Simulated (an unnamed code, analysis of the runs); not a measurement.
# From contact to tunnelling in a linear Sn-Te chain, part 3 of 5

Aim: how does the conductance of a linear Sn-Te chain fall as one bond is opened?

unnamed code; DFT PBE, plane waves, PAW; relaxation of a chain's period (the session's first sound run).

So far, conductance of the junction (G₀): step 4 (the open system, stretch of the bond -0.2 Å) 1.92. Also conductance of the lead as this run defines it (G₀): step 3 (the perfect wire) 2.00.

**5. Transmission between the leads, stretch of the bond 0.3 Å**

Level of this step: DFT PBE, plane waves, PAW; transmission of a junction in a chain (unnamed code).

The bond is now opened by 0.3 Å, the other bonds kept.

The cell differs from the one that the last finished run ended in (c 33.595 → 34.095 Å).

input.yaml reads:

```yaml
crystal:
  lattice:
    - [7.5, 0.0, 0.0]
    - [0.0, 7.5, 0.0]
    - [0.0, 0.0, 34.0949183028]
  atoms:
    - { symbol: Sn, position: [0.5, 0.5, 0.0], spin: 0.15 }
    - { symbol: Te, position: [0.5, 0.5, 0.082600086] }
    - { symbol: Sn, position: [0.5, 0.5, 0.165200172], spin: 0.15 }
    - { symbol: Te, position: [0.5, 0.5, 0.247800259] }
    - { symbol: Sn, position: [0.5, 0.5, 0.330400345], spin: 0.15 }
    - { symbol: Te, position: [0.5, 0.5, 0.413000431] }
    - { symbol: Sn, position: [0.5, 0.5, 0.504399483], spin: 0.15 }
    - { symbol: Te, position: [0.5, 0.5, 0.586999569] }
    - { symbol: Sn, position: [0.5, 0.5, 0.669599655], spin: 0.15 }
    - { symbol: Te, position: [0.5, 0.5, 0.752199741] }
    - { symbol: Sn, position: [0.5, 0.5, 0.834799828], spin: 0.15 }
    - { symbol: Te, position: [0.5, 0.5, 0.917399914] }
magnetization:
  spin_polarized: true
kpoints:
  mp_grid: { grid: [1, 1, 4] }
scf:
  occupations: { method: fermi_dirac, width: 0.05 }
hamiltonian:
  xc: pbe
output:
  transmission:
    e_range: [-2, 2]
    de: 0.035
    kmesh: [1, 1]
    reduced_basis: true
    leads: [[10, 0]]
  dos: { projected: true, e_range: [-4, 3] }
  write_potential: true
  write_density: true
  volumetric_format: npy
```

Run with:

```console
$ dft run input.yaml --threads 4 --pin off --max-ram 8192MiB --backend cpu --events-out ev --progress --plain --runs-dir out
```

Numbers of over 12 decimals in the logs are rounded to 6 here.

Log:

```text
[...]
Crystal: 12 atoms, lattice volume = 1917.839 Å³
Basis set: ecut = 420 eV, 37537 PW (Γ)
Bands: 109, of which v1, the nominal top of the filled ones, is band 90 counted from 1 (89 counted from 0)
Symmetry: 8 space group operations
[...]
k-points: 3 of 4 (time reversal used)
[...]
Starting moments: Σ|m| = 0.9 μB on 6 of 12 sites
[...]
SCF iter   1: F=—  HF=-78019.061531 eV  |F-HF|=—  |Δ(HF+E_count)|=         —  Δρ=6.88e-3 (↑6.88e-3 ↓6.28e-3)  dr2=1.24e1  dr2_m=8.30e-2  M=0.244 μB ∫|m|=0.267 μB  β_m=0.30  ethr=3.10e-3  ⟨swp⟩=6.0  Hψ=2399  notcnv=0
[...]
SCF iter  26: F=-78016.273095 eV  HF=-78016.273095 eV  |F-HF|=4.90e-9  |Δ(HF+E_count)|=  3.20e-10  Δρ=1.43e-7 (↑1.43e-7 ↓9.91e-8)  dr2=5.35e-9  dr2_m=1.21e-10  M=2.362 μB ∫|m|=3.098 μB  ethr=8.66e-12  ⟨swp⟩=4.0  Hψ=1466  notcnv=0
SCF 1 converged in 26 iterations: F = -78016.273095 eV  dr2 = 5.35e-9
[...]
transmission: 86 of 516 steps passed
transmission: 129 of 516 steps passed
[...]
transmission: 516 of 516 steps passed
[...]
SCF converged after 26 iterations
Magnetization: 2.3616 μB (91.1808 up, 88.8192 down)
Absolute magnetization: 3.1201 μB (∫|ρ↑−ρ↓|, with the PAW one-centre terms)
[...]
Per-site moments (μB) at R_I (Å): [(0.147109, 1.161700), (-0.038112, 1.161700), (0.131340, 1.161700), (-0.025084, 1.161700), (0.088996, 1.161700), (-0.027500, 1.161700), (0.157804, 1.161700), (-0.037911, 1.161700), (0.151539, 1.161700), (-0.030005, 1.161700), (0.145085, 1.161700), (-0.034181, 1.161700)]
Free energy (F): -78016.273095 eV
[...]
Internal energy: -78016.182864 eV  (E = F + TS)
E sigma→0 (E₀):  -78016.227980 eV
Entropy (-TS):   -0.090231 eV (-7.519 meV/atom)
Fermi energy:    -1.532715 eV
[...]
--- Band table (eV; the first three rows and the last of 6) ---
  k-point 0 ↑: bands = [... 86 lower, -2.8120, -2.6644, -2.4874, -1.6973, -1.6973, -1.3166, -1.3166, -1.2126, ... 15 higher]
  k-point 1 ↑: bands = [... 86 lower, -2.8268, -2.8268, -2.0408, -1.6648, -1.6648, -1.4345, -1.4345, -1.0802, ... 15 higher]
  k-point 2 ↑: bands = [... 86 lower, -2.8458, -2.8458, -1.5949, -1.5949, -1.5905, -1.5447, -1.5447, -1.4264, ... 15 higher]
  k-point 2 ↓: bands = [... 86 lower, -2.8508, -2.8508, -1.4645, -1.3172, -1.2249, -1.2249, -1.1927, -1.1927, ... 15 higher]
--- Transmission ---
  basis      : 497 plane waves across, 43 finite elements along
  points     : 1, standing for a mesh of 1 x 1
[...]
crystal 0  : Sn1Te1, at the sites [10, 0], period 5.6325 Å, over 33.79 Å; its Hamiltonian steps by up to 51.2 meV: too much for a lead, lay more layers or, if its atoms are ordered, name the step of that order
[...]
filled         : 7.9 meV under the level at which it is neutral
    channels       : 3.000000e0 up, 1.000000e0 down
[...]
junction   : crystal 0 to crystal 0, -1.41 to 27.05 Å
    transmission   : 2.678421e0 up, 9.502869e-1 down
[...]
conductance    : 2.4982e14 S/m² at 300 K (2.4965e14 on every other energy)
[...]
resistance     : 3.2906e-4 Ω µm² beyond half of each lead's own
```

Wall time 2.9 min (4 threads of Arm Neoverse V1, shared host); peak memory 3.9 GiB.

This step gave:

- energy at zero smearing: -78016.2280 eV
- total moment: 2.362 μB
- absolute moment: 3.120 μB
- transmission at the energy nearest the Fermi level, spin up: 2.678
- transmission at the energy nearest the Fermi level, spin down: 0.9503
- step of the lead's Hamiltonian: 51.2 meV
- conductance of the lead as this run defines it: 1.998 G₀
- conductance of the junction: 1.814 G₀

Table of transmission by energy, zero at the Fermi level:

```tsv
energy (eV)	spin up	spin down
-2.000	1.07	0.923
-1.790	1.52	1.46
-1.615	1.54	1.36
-1.510	1.57	1.33
-1.405	1.43	1.06
-1.195	0.931	0.927
-0.985	0.934	0.930
-0.810	0.935	0.934
-0.600	0.937	0.938
-0.390	0.939	0.943
-0.215	0.940	0.947
-0.145	2.93	0.948
-0.005	2.68	0.950
0.205	2.55	0.951
0.415	2.56	2.85
0.590	2.56	2.78
0.800	2.39	2.68
1.010	1.66	1.79
1.185	1.71	1.78
1.395	0.848	1.70
1.605	0	1.04
1.815	0	0
```

Projected DOS an atom over height of the atomic layer and energy from the Fermi level. Layers: Sn Te Sn Te Sn Te Sn Te Sn Te Sn Te (hydrogen named only where alone); broadened by a Gaussian of 0.15 eV, since few k-points sample the long cell.

Values in states/eV, 22 rows by 12 columns, each cell a mean:
```
1.55 0.70 1.74 0.81 1.80 0.58 1.24 0.68 1.82 0.74 1.57 0.66
1.46 0.51 1.33 0.76 2.08 0.66 1.41 0.68 1.62 0.57 1.41 0.59
1.65 0.62 1.07 0.57 1.81 0.71 1.65 0.67 1.35 0.49 1.41 0.62
1.57 0.77 1.56 0.60 1.73 0.79 2.05 0.64 1.50 0.59 1.84 0.64
1.88 0.60 2.40 0.45 1.89 0.59 2.45 0.41 1.86 0.43 2.12 0.47
1.90 0.31 2.21 0.33 1.48 0.41 2.13 0.25 1.64 0.35 1.48 0.36
1.32 0.15 1.23 0.21 0.82 0.32 1.42 0.25 1.33 0.30 1.22 0.23
0.46 0.13 0.38 0.19 0.29 0.25 0.46 0.18 0.48 0.23 0.48 0.18
0.17 0.11 0.16 0.20 0.15 0.23 0.18 0.13 0.17 0.23 0.16 0.18
0.12 0.13 0.12 0.22 0.13 0.42 0.14 0.15 0.12 0.18 0.11 0.16
0.15 0.65 0.20 1.00 0.33 3.29 0.23 0.80 0.17 0.69 0.16 0.63
0.36 2.31 0.44 2.05 0.75 5.72 0.68 2.13 0.39 3.25 0.38 2.91
0.80 3.91 0.62 2.96 1.20 2.58 1.13 4.04 0.78 4.07 1.00 3.79
1.38 3.78 1.38 4.56 1.36 1.27 1.09 4.70 1.56 3.45 1.44 3.78
1.08 2.62 1.24 2.48 0.68 0.50 0.46 1.70 0.88 1.74 0.89 2.06
0.34 0.52 0.32 0.44 0.25 0.26 0.22 0.35 0.25 0.29 0.26 0.46
0.21 0.20 0.17 0.16 0.19 0.28 0.23 0.25 0.18 0.13 0.18 0.25
0.14 0.14 0.12 0.13 0.14 0.20 0.16 0.18 0.13 0.12 0.13 0.16
0.14 0.15 0.18 0.26 0.18 0.19 0.17 0.22 0.20 0.26 0.17 0.13
0.18 0.18 0.22 0.32 0.25 0.31 0.26 0.33 0.27 0.32 0.22 0.16
0.15 0.17 0.18 0.25 0.20 0.27 0.21 0.26 0.20 0.24 0.17 0.16
0.28 0.40 0.27 0.31 0.20 0.21 0.16 0.18 0.19 0.28 0.25 0.37
```
Columns: height of the atomic layer (Å) from 0 to 31.3 (not evenly spaced); rows upwards: energy from the Fermi level (eV) from -3.98 to 1.47.

Site moment by atom:

```tsv
atom	site moment (μB)
Sn1	0.147
Te2	-0.038
Sn3	0.131
Te4	-0.025
Sn5	0.089
Te6	-0.028
Sn7	0.158
Te8	-0.038
Sn9	0.152
Te10	-0.030
Sn11	0.145
Te12	-0.034
```

The conductance is 1.81 G₀, with 3 spin-up and 1 spin-down channels open in the lead. The conductance is 0.94 times that of the last run that gave one. The lead's Hamiltonian steps by 51.2 meV, which the program calls too much for a lead.

**6. Conductance and thermopower from T(E)**

This step: Landauer integrals over the computed T(E), interpolated linearly between its energies (analysis of the runs above).

Conductance and thermopower are moments of T(E) over the thermal window; sliding the window along E stands for a gate that leaves T(E) rigid.

This step gave:

```
conductance at 300 K, interpolated from T(E) : 1.814 G₀
thermopower at 300 K                         : 1.768 μV/K
Lorenz number over L0                        : 0.9899
spin polarisation of the transmission        : 47.54 %
```

T(E) held rigid; rough near sharp steps of T(E). Table of conductance at 300 K by shift of the leads' level:

```tsv
shift of the leads' level (eV)	conductance at 300 K (G₀)
-1.65	1.46
-1.55	1.45
-1.40	1.20
-1.30	0.950
-1.20	0.929
-1.10	0.930
-0.95	0.932
-0.85	0.934
-0.75	0.935
-0.65	0.937
-0.50	0.940
-0.40	0.941
-0.30	0.948
-0.15	1.54
-0.05	1.84
0.05	1.79
0.15	1.78
0.30	2.53
0.40	2.70
0.50	2.69
0.65	2.65
0.75	2.58
0.85	2.29
0.95	1.91
1.10	1.74
1.20	1.73
1.30	1.62
1.40	1.21
1.55	0.648
1.65	0.378
```

T(E) held rigid; rough near sharp steps of T(E). The thermopower at 300 K by shift of the leads' level:

shift of the leads' level (eV), thermopower at 300 K (μV/K) and a bar from the least value:
```
    -1.65        1.2 ############
    -1.55        1.1 ############
    -1.45       12.2 ###############
    -1.40       20.5 ##################
    -1.30        7.2 ##############
    -1.20        0.3 ###########
    -1.10       -0.1 ###########
    -1.05       -0.1 ###########
    -0.95       -0.1 ###########
    -0.85       -0.1 ###########
    -0.75       -0.1 ###########
    -0.65       -0.1 ###########
    -0.60       -0.1 ###########
    -0.50       -0.1 ###########
    -0.40       -0.2 ###########
    -0.30       -3.0 ##########
    -0.20      -35.7 
    -0.15      -34.0 #
    -0.05       -0.3 ###########
     0.05        1.5 ############
     0.15       -4.1 ##########
     0.20      -15.2 ######
     0.30      -13.4 #######
     0.40       -0.9 ###########
     0.50        0.5 ###########
     0.60        0.9 ############
     0.65        1.2 ############
     0.75        4.0 #############
     0.85       12.8 ###############
     0.95       12.6 ###############
     1.05        1.5 ############
     1.10        0.0 ###########
     1.20        1.7 ############
     1.30       10.8 ###############
     1.40       31.8 #####################
     1.45       34.7 ######################
     1.55       27.4 ####################
     1.65       59.4 ##############################
```

The two levels move by half the bias each and T(E) is held rigid. Table of current from the zero-bias T(E) by bias:

```tsv
bias (V)	current from the zero-bias T(E) (μA)
0.000	0
0.100	14.1
0.200	28.0
0.300	41.5
0.400	53.7
0.500	65.5
0.600	78.4
0.700	92.2
0.800	106
0.900	120
1.000	134
1.100	148
1.200	162
1.300	176
1.400	190
1.500	204
1.600	217
1.700	230
1.800	242
1.900	254
2.000	264
```

By hand, Mott's formula: S = −(π²k²T/3e) d ln T/dE, and π²k²T/3e = 7.33 μV/K × eV at 300 K. The computed T is 3.74 at -0.075 eV and 3.56 at +0.065 eV (both spins added), so d ln T/dE ≈ -0.350 per eV and S ≈ 2.57 μV/K, against 1.77 from the integrals.

The thermopower is 1.77 μV/K. The Lorenz ratio is 0.99, where the Wiedemann-Franz law gives 1. Moving the level by up to 0.1 eV either way gives -11 to 1.8 μV/K.

**7. The open system, stretch of the bond 0.7 Å**

This step: DFT PBE, plane waves, PAW; transmission of a junction in a chain (unnamed code).

The bond is now opened by 0.7 Å, the other bonds kept.

The cell differs from the one that the last finished run ended in (c 34.095 → 34.495 Å).

input.yaml, the sections that differ from step 5:

```yaml
crystal:
  lattice:
    - [7.5, 0.0, 0.0]
    - [0.0, 7.5, 0.0]
    - [0.0, 0.0, 34.4949183028]
  atoms:
    - { symbol: Sn, position: [0.5, 0.5, 0.0], spin: 0.15 }
    - { symbol: Te, position: [0.5, 0.5, 0.081642263] }
    - { symbol: Sn, position: [0.5, 0.5, 0.163284526], spin: 0.15 }
    - { symbol: Te, position: [0.5, 0.5, 0.244926789] }
    - { symbol: Sn, position: [0.5, 0.5, 0.326569052], spin: 0.15 }
    - { symbol: Te, position: [0.5, 0.5, 0.408211315] }
    - { symbol: Sn, position: [0.5, 0.5, 0.510146422], spin: 0.15 }
    - { symbol: Te, position: [0.5, 0.5, 0.591788685] }
    - { symbol: Sn, position: [0.5, 0.5, 0.673430948], spin: 0.15 }
    - { symbol: Te, position: [0.5, 0.5, 0.755073211] }
    - { symbol: Sn, position: [0.5, 0.5, 0.836715474], spin: 0.15 }
    - { symbol: Te, position: [0.5, 0.5, 0.918357737] }
# magnetization, kpoints, scf, hamiltonian, output: as in step 5
```

Log:

```text
[...]
Crystal: 12 atoms, lattice volume = 1940.339 Å³
Basis set: ecut = 420 eV, 37955 PW (Γ)
Bands: 109, of which v1, the nominal top of the filled ones, is band 90 counted from 1 (89 counted from 0)
Symmetry: 8 space group operations
[...]
k-points: 3 of 4 (time reversal used)
[...]
Starting moments: Σ|m| = 0.9 μB on 6 of 12 sites
[...]
filled         : 39.8 meV under the level at which it is neutral
    channels       : 3.000000e0 up, 1.000000e0 down
[...]
junction   : crystal 0 to crystal 0, -1.41 to 27.45 Å
    transmission   : 1.712923e0 up, 7.397629e-1 down
[...]
conductance    : 1.6999e14 S/m² at 300 K (1.7268e14 on every other energy)
[...]
resistance     : 2.0900e-3 Ω µm² beyond half of each lead's own
[key lines of the parts left out:]
SCF converged after 27 iterations
Magnetization: 2.0689 μB (91.0345 up, 88.9655 down)
Free energy (F): -78016.077463 eV
Fermi energy:    -1.581931 eV
```

Run time: 3 min. Hardware: 4 threads; peak memory 3.9 GiB; 11 min of CPU time.

The conductance is 1.23 G₀, with 3 spin-up and 1 spin-down channels open in the lead. The conductance is 0.68 times that of the last run that gave one. The lead's Hamiltonian steps by 104.5 meV, which the program calls too much for a lead. The largest term of the program's error estimate is 39 %.

**8. Transmission between the leads, stretch of the bond 1.2 Å**

The bond is now opened by 1.2 Å, the other bonds kept.

The cell differs from the one that the last finished run ended in (c 34.495 → 34.995 Å).

input.yaml, the sections that differ from step 7:

```yaml
crystal:
  lattice:
    - [7.5, 0.0, 0.0]
    - [0.0, 7.5, 0.0]
    - [0.0, 0.0, 34.9949183028]
  atoms:
    - { symbol: Sn, position: [0.5, 0.5, 0.0], spin: 0.15 }
    - { symbol: Te, position: [0.5, 0.5, 0.080475776] }
    - { symbol: Sn, position: [0.5, 0.5, 0.160951551], spin: 0.15 }
    - { symbol: Te, position: [0.5, 0.5, 0.241427327] }
    - { symbol: Sn, position: [0.5, 0.5, 0.321903102], spin: 0.15 }
    - { symbol: Te, position: [0.5, 0.5, 0.402378878] }
    - { symbol: Sn, position: [0.5, 0.5, 0.517145346], spin: 0.15 }
    - { symbol: Te, position: [0.5, 0.5, 0.597621122] }
    - { symbol: Sn, position: [0.5, 0.5, 0.678096898], spin: 0.15 }
    - { symbol: Te, position: [0.5, 0.5, 0.758572673] }
    - { symbol: Sn, position: [0.5, 0.5, 0.839048449], spin: 0.15 }
    - { symbol: Te, position: [0.5, 0.5, 0.919524224] }
# magnetization, kpoints, scf, hamiltonian, output: as in step 7
```

Log:

```text
[...]
Crystal: 12 atoms, lattice volume = 1968.464 Å³
Basis set: ecut = 420 eV, 38533 PW (Γ)
Bands: 109, of which v1, the nominal top of the filled ones, is band 90 counted from 1 (89 counted from 0)
Symmetry: 8 space group operations
[...]
k-points: 3 of 4 (time reversal used)
[...]
Starting moments: Σ|m| = 0.9 μB on 6 of 12 sites
[...]
filled         : 51.3 meV under the level at which it is neutral
    channels       : 3.000000e0 up, 1.000000e0 down
[...]
junction   : crystal 0 to crystal 0, -1.41 to 27.95 Å
    transmission   : 7.266343e-1 up, 4.134460e-1 down
[...]
conductance    : 8.0361e13 S/m² at 300 K (8.3004e13 on every other energy)
[...]
resistance     : 8.4725e-3 Ω µm² beyond half of each lead's own
[key lines of the parts left out:]
SCF converged after 37 iterations
Magnetization: 1.9861 μB (90.9930 up, 89.0070 down)
Free energy (F): -78015.912915 eV
Fermi energy:    -1.637411 eV
```

Wall time 3.3 min (4 threads); peak memory 4 GiB.

Transmission against energy, zero at the Fermi level:

```tsv
energy (eV)	spin up	spin down
-2.000	0.253	0.255
-1.895	0.263	0.261
-1.790	0.277	0.278
-1.685	0.279	0.278
-1.615	0.281	0.278
-1.510	0.285	0.281
-1.405	0.291	0.286
-1.300	0.292	0.291
-1.195	0.300	0.298
-1.090	0.308	0.306
-0.985	0.317	0.315
-0.915	0.323	0.321
-0.810	0.333	0.331
-0.705	0.343	0.341
-0.600	0.354	0.352
-0.495	0.365	0.364
-0.390	0.376	0.375
-0.285	0.387	0.387
-0.215	0.395	0.394
-0.110	1.83	0.404
-0.005	0.727	0.413
0.100	0.624	0.421
0.205	0.603	0.425
0.310	0.605	0.645
0.415	0.613	0.811
0.485	0.614	0.823
0.590	0.599	0.798
0.695	0.550	0.754
0.800	0.438	0.683
0.905	0.181	0.565
1.010	0.189	0.382
1.115	0.227	0.406
1.185	0.289	0.444
1.290	0.479	0.530
1.325	0.507	0.548
1.395	0.261	0.499
1.500	0	0.247
1.605	0	0.0854
1.710	0	0.0231
1.815	0	0
1.885	0	0
```

The conductance is 0.583 G₀, with 3 spin-up and 1 spin-down channels open in the lead. The conductance is 0.47 times that of the last run that gave one. The lead's Hamiltonian steps by 134.0 meV, which the program calls too much for a lead. The largest term of the program's error estimate is 80 %.

**9. Transmission, stretch of the bond 1.8 Å**

The bond is now opened by 1.8 Å, the other bonds kept.

The cell differs from the one that the last finished run ended in (c 34.995 → 35.595 Å).

input.yaml reads:

```yaml
crystal:
  lattice:
    - [7.5, 0.0, 0.0]
    - [0.0, 7.5, 0.0]
    - [0.0, 0.0, 35.5949183028]
  atoms:
    - { symbol: Sn, position: [0.5, 0.5, 0.0], spin: 0.15 }
    - { symbol: Te, position: [0.5, 0.5, 0.079119249] }
    - { symbol: Sn, position: [0.5, 0.5, 0.158238497], spin: 0.15 }
    - { symbol: Te, position: [0.5, 0.5, 0.237357746] }
    - { symbol: Sn, position: [0.5, 0.5, 0.316476995], spin: 0.15 }
    - { symbol: Te, position: [0.5, 0.5, 0.395596243] }
    - { symbol: Sn, position: [0.5, 0.5, 0.525284508], spin: 0.15 }
    - { symbol: Te, position: [0.5, 0.5, 0.604403757] }
    - { symbol: Sn, position: [0.5, 0.5, 0.683523005], spin: 0.15 }
    - { symbol: Te, position: [0.5, 0.5, 0.762642254] }
    - { symbol: Sn, position: [0.5, 0.5, 0.841761503], spin: 0.15 }
    - { symbol: Te, position: [0.5, 0.5, 0.920880751] }
magnetization:
  spin_polarized: true
kpoints:
  mp_grid: { grid: [1, 1, 4] }
scf:
  occupations: { method: fermi_dirac, width: 0.05 }
hamiltonian:
  xc: pbe
output:
  transmission:
    e_range: [-2, 2]
    de: 0.035
    kmesh: [1, 1]
    reduced_basis: true
    leads: [[10, 0]]
  dos: { projected: true, e_range: [-4, 3] }
  write_potential: true
  write_density: true
  volumetric_format: npy
  elf: true
```

Log:

```text
[...]
Crystal: 12 atoms, lattice volume = 2002.214 Å³
Basis set: ecut = 420 eV, 39175 PW (Γ)
Bands: 109, of which v1, the nominal top of the filled ones, is band 90 counted from 1 (89 counted from 0)
Symmetry: 8 space group operations
[...]
k-points: 3 of 4 (time reversal used)
[...]
Starting moments: Σ|m| = 0.9 μB on 6 of 12 sites
[...]
filled         : 55.6 meV over the level at which it is neutral
    channels       : 3.000000e0 up, 1.000000e0 down
[...]
junction   : crystal 0 to crystal 0, 4.22 to 34.19 Å
    transmission   : 2.277287e-1 up, 1.491676e-1 down
[...]
conductance    : 2.5749e13 S/m² at 300 K (2.5642e13 on every other energy)
[...]
resistance     : 3.4722e-2 Ω µm² beyond half of each lead's own
[key lines of the parts left out:]
SCF converged after 38 iterations
Magnetization: 1.9778 μB (90.9889 up, 89.0111 down)
Free energy (F): -78015.813659 eV
Fermi energy:    -1.691885 eV
```

Run time: 3.2 min. Hardware: 4 threads; peak memory 4 GiB; 11 min of CPU time.

Table of transmission by energy, zero at the Fermi level:

```tsv
energy (eV)	spin up	spin down
-2.000	0.0614	0.0612
-1.790	0.0695	0.0694
-1.615	0.0756	0.0754
-1.405	0.0804	0.0810
-1.195	0.0867	0.0874
-0.985	0.0935	0.0939
-0.810	0.100	0.0999
-0.600	0.110	0.109
-0.390	0.122	0.120
-0.215	0.135	0.132
-0.040	0.235	0.146
-0.005	0.228	0.149
0.205	0.209	0.176
0.415	0.224	0.291
0.485	0.230	0.329
0.590	0.236	0.297
0.800	0.0434	0.214
1.010	0.0423	0.101
1.185	0.0442	0.140
1.290	0.0626	0.149
1.360	0.141	0.136
1.395	0	0.123
1.605	0	0.0284
1.815	0	0
```

The conductance is 0.187 G₀, with 3 spin-up and 1 spin-down channels open in the lead. The conductance is 0.32 times that of the last run that gave one. The lead's Hamiltonian steps by 174.8 meV, which the program calls too much for a lead. The largest term of the program's error estimate is 26 %.

(Continued in part 4 of 5.)

[Logs are printed without paths, hosts, clocks, repeated set-up lines and the standing remarks that a program may print on its own settings, such as how far it seeks lower states.]

[Hosts, paths, dates, database ids (printed as entryN), source tags and the programs' standing remarks are cut or masked in the printed files.]
